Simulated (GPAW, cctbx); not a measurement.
# How far are the atoms of SiRu from free atoms?

Aim: compute the bonding part of the density of SiRu, find which reflections carry it, and see how it biases an ordinary refinement.

The structure was built from the caesium chloride structure type, with a starting volume within about 10 % of a database entry's, and then relaxed; it need not be the stable form. All numbers below are calculated.

**1. Find the equilibrium geometry**

The density hangs on the geometry, so cell and atoms are relaxed first, with the symmetry held. The cutoff is set higher than for the density because stress converges slowly with plane waves.

Settings: GPAW 26.7.0, PBE, 570 eV, 6×6×6 k-points, Fermi–Dirac width 0.1 eV, BFGS to 0.03 eV/Å.

```text
cell
1.0
     2.978607932    0.000000000    0.000000000
     0.000000000    2.978607932    0.000000000
     0.000000000    0.000000000    2.978607932
Si Ru
1 1
Direct
0.000000000 0.000000000 0.000000000
0.500000000 0.500000000 0.500000000
```

```console
$ OMP_NUM_THREADS=1 mpirun -n 4 gpaw python run.py > gpaw.log
```

```text
BFGS:    0      -16.068298        0.675833
BFGS:    1      -16.083544        0.412353
BFGS:    2      -16.091589        0.023587
cell  2.9420 2.9420 2.9420  90.00 90.00 90.00
volume 25.463 A^3, largest force 0.000 eV/A, largest stress 0.30 GPa
```

After 2 steps the volume has changed by -3.6 % and the energy by -0.023 eV; the largest stress left is 0.30 GPa. It took 10 s on 4 cores of Arm Neoverse V1 (shared host), peak memory 0.64 GiB.

Relaxed structure: Pm-3m (no. 221), a = 2.9420 Å, b = 2.9420 Å, c = 2.9420 Å, α = 90.00°, β = 90.00°, γ = 90.00°.

| atom | mult. | x | y | z |
| --- | --- | --- | --- | --- |
| Ru1 | 1 | 1/2 | 1/2 | 1/2 |
| Si1 | 1 | 0 | 0 | 0 |

**2. The all-electron density**

X-rays see the whole electron density, so the PAW density is rebuilt with its core regions. Subtracting spherical free atoms from the same code cancels the cores and leaves the deformation density Δρ, the part due to bonding.

Settings: PBE, 450 eV, 8×8×8 k-points, Fermi–Dirac width 0.1 eV; primitive cell of 2 atoms.

```console
$ OMP_NUM_THREADS=1 mpirun -n 4 gpaw python run.py > gpaw.log
```

```text
|iter:   1|       0s |  -16.844490 | +0.52 |       |
|iter:   2|       0s |  -16.576509 | -1.70 | -1.05 |
|iter:   3|       0s |  -16.052480 | -1.37 | -1.12 |
...
|iter:   6|       1s |  -16.038175c| -4.61 | -2.73 |
|iter:   7|       1s |  -16.038204c| -5.41 | -3.18 |
|iter:   8|       1s |  -16.038203c| -7.73c| -4.16c|
```

```text
grid (30, 30, 30)  electrons 58.000  moved by bonding 0.466 e
deformation density beyond 0.5 A of the nuclei: max 0.095, min -0.406 e/A^3
atom        x       y       z   Voronoi charge  moment
Ru1    0.5000  0.5000  0.5000      0.045       0.00
Si2    0.0000  0.0000  0.0000     -0.045       0.00
mean inner potential of superposed free atoms 28.566 V
total magnetic moment 0.000 muB
```

Deformation density in a plane through the shortest contact of the Ru atom at the origin, in 0.01 e/Å³ (clipped at ±99); x from -1.6 to 4.1 Å, y from 2.4 down to -2.4 Å:

```text
  .   9   5   6   1  -5   .   .  -5   3   6   5   .   .   .   5
  . -28  -2   4   1  -5   .  -6  -6   2   4  -1  -3   . -38  -6
 -6 -10   0   4   3   1  -2  -4  -3   1   3   2   4  -1 -12  -3
  3   3   4   3   3   6   5   2   0   0   1   4   6   4   2   4
  4   4  -1 -11  -5   4   2   3   1  -2  -4  -3   0   3   4   2
  2   4  -3 -32   .   0  -2   3   3  -4  -7   .  -6   0   4   0
  1   6   5   8   .   .   5   5   4  -4   .   .   .  -1   6   4
  1   4  -1  -4   . -42  -8   3   4  -3  -5   .  -7  -1   4   1
  0   2   2   3   1 -12  -4   3   4   2  -1  -4  -4  -1   2   2
  0   1   4   6   4   2   4   3   2   5   6   3   1   0   0   3
 -2  -4  -3   0   3   4   3  -6 -11   3   2   2   2   0  -4  -4
 -3  -7   .  -6  -1   4   1 -14 -38   .  -4   0   4  -1  -7   .
 -3   .   .   .  -2   5   4   5   .   .   8   4   6  -1  -5   .
```

Atoms in or within 0.15 Å of the plane: Ru (3.4, 2.4), Ru (1.7, -2.4), Ru (0.0, 0.0), Si (2.5, 0.0), Si (0.8, 2.4), Si (-0.8, -2.4) Å. Dots mark points within about 0.45 Å of a nucleus; large values next to them are atomic features.

Si gains most (-0.04 e) and Ru loses most (+0.04 e), which isn't the order of electronegativity: valence and coordination count too, and Voronoi cells cut space at the midplane whatever the atoms' sizes. Such charges fall far short of formal ones, since overlapping free atoms already put density on their neighbours. Along the shortest contact from the Ru atom at the map's origin, Ru–Si at 2.55 Å, Δρ is +0.06 e/Å³ at the midpoint; the highest value on the line, +0.09, lies at the edge of the range, 0.5 Å from Ru, and is an atomic rather than a bond feature: a modest build-up. At the midpoints of other shortest contacts it is +0.04 (Ru–Ru, 2.94 Å) and 0.00 (Si–Si, 2.94 Å) e/Å³. Point values carry grid noise of about 0.01 e/Å³. The run needed 8 iterations, 6 s.

**3. From the density to structure factors**

The Fourier components of Δρ, added to those of the free atoms, give the static X-ray structure factors; the Mott–Bethe relation turns them into the Fourier components V of the potential that fast electrons feel.

```text
static structure factors of the conventional cell: F in electrons, V (Mott-Bethe) in volts
   h  k  l      d  |F| table  |F| free   |F| DFT   change   |V| free  |V| DFT  change %
   0  1  0  2.9420    26.512    26.433    26.362   -0.071     5.558    5.668      2.0
   0  1  1  2.0803    41.864    41.837    41.592   -0.245    12.591   12.782      1.5
   1  1  1  1.6986    21.841    21.846    21.806   -0.040     4.235    4.256      0.5
   0  2  0  1.4710    35.888    35.895    35.730   -0.165     8.610    8.674      0.7
   0  2  1  1.3157    19.082    19.138    19.141    0.003     3.385    3.384     -0.0
   1  2  1  1.2011    32.227    32.253    32.329    0.076     6.686    6.666     -0.3
   0  2  2  1.0402    29.633    29.657    29.749    0.092     5.520    5.502     -0.3
   0  3  0  0.9807    16.292    16.343    16.248   -0.095     2.364    2.380      0.7
   1  2  2  0.9807    16.292    16.343    16.392    0.048     2.364    2.356     -0.4
   0  3  1  0.9303    27.653    27.660    27.627   -0.033     4.727    4.732      0.1
```

The largest X-ray change is -0.24 e on 011, 0.6 % of |F|. For electrons V goes as (Z − F)/g², so a change of F counts against Z − F, which is small at low angle and wherever the atoms' terms cancel: |V| of 010 moves by +2.0 % (5.56 to 5.67 V) against -0.3 % in |F|. The last three rows still change by up to 0.10 e, so the effect has not died out in this range. The tabulated Hartree–Fock atoms differ from the free DFT atoms by up to 0.08 e, so the choice of reference atom matters too.

**4. The functional ladder**

The same geometry is run with other functionals, to see whether the bonding signal is larger than the spread between approximations. Free atoms are LDA for LDA and PBE otherwise; meta-GGAs and hybrids keep PBE cores. Any other changed setting is in the row's label.

```csv
run,ΔF 011 (e),ΔF 020 (e),ΔF 030 (e),q(Si) (e),moved (e),time
PBE,-0.245,-0.165,-0.095,-0.045,0.466,6 s
LDA,-0.239,-0.173,-0.093,-0.035,0.452,5.5 s
RPBE,-0.248,-0.162,-0.103,-0.041,0.473,5.7 s
r2SCAN,-0.264,-0.175,-0.113,-0.030,0.496,8.8 s
PBE 300 eV,-0.251,-0.164,-0.086,-0.046,0.488,5.1 s
PBE 650 eV,-0.245,-0.165,-0.095,-0.045,0.464,7.3 s
PBE 3×3×3,-0.255,-0.154,-0.081,-0.013,0.469,4.5 s
PBE 150 eV (unsound),-0.274,-0.184,-0.058,-0.022,0.523,4.6 s
```

At the base's settings ΔF(011) spans -0.264 to -0.239 e, a spread of 10 % of the PBE value; over the three listed reflections the spread is at most 21 %, so sign and size hold across the functionals. The run marked unsound (cutoff far too low) misses ΔF(011) by 0.029 e. Times are from shared hosts.

**5. Refining ordinary atoms against data with bonding**

Routine crystallography fits spherical atoms. To see the bias, intensities are simulated from tabulated atoms plus the DFT change ΔF, so that bonding alone can misfit (1188 reflections of the full sphere, merged to the counts below, to 0.45 Å, 0.5 % proportional noise plus counting noise, assumed isotropic U as listed, Δρ smeared by the mean U) and refined with cctbx over different ranges.

| range | data | R1 | GooF | U Ru1 (true 0.0076) | U Si1 (true 0.0111) | largest shift (Å) | Δρ max, min (e/Å³) |
| --- | --- | --- | --- | --- | --- | --- | --- |
| all data | 49 | 0.0025 | 1.70 | 0.0076 | 0.0111 | 0.0000 | 0.12, -0.28 |
| low resolution, d > 0.84 | 12 | 0.0020 | 2.18 | 0.0073 | 0.0108 | 0.0000 | 0.05, -0.11 |
| high order, d < 0.75 | 35 | 0.0021 | 1.29 | 0.0076 | 0.0111 | 0.0000 | 0.18, -0.13 |
| occupancies free, d > 0.7 | 17 | 0.0026 | 2.44 | 0.0075 | 0.0109 | 0.0000 | 0.07, -0.21 |

With all data GooF is 1.70, so the misfit of spherical atoms stands above the noise; the top residual peak lies 0.70 Å from Ru and 1.85 Å from Si. U of Ru1 is off by -4 % at low resolution and by +0 % from high-order data. Those still misfit (GooF 1.29): compact aspherical density near the nuclei scatters to high angle, so the cut doesn't remove it. Symmetry fixes every coordinate, so the shifts are zero by construction. With Ru1 held at 1 and the scale free, the other occupancies refine to Si1 0.998(0.006), within three s.u. of full.

**6. Answer**

Bonding moves 0.47 e in the primitive cell of SiRu and changes the structure factors of the conventional cell in the table above by at most 0.24 e (011, 0.6 %). The shortest bond, Ru–Si, has Δρ = +0.06 e/Å³ at its midpoint. At the base's settings ΔF(011) spans -0.264 to -0.239 e, a spread of 10 % of the PBE value; over the three listed reflections the spread is at most 21 %, so sign and size hold across the functionals. With all data GooF is 1.70, so the misfit of spherical atoms stands above the noise. Limits: static density, frozen cores, no spin–orbit coupling.

[Outputs are excerpts: Python notices, other lines and further rows are left out; steps that failed or that the build refused (PBEsol, TPSS) are not shown.]

[Logs are printed without paths, hosts, clocks, repeated set-up lines and the standing remarks that a program may print on its own settings, such as how far it seeks lower states.]
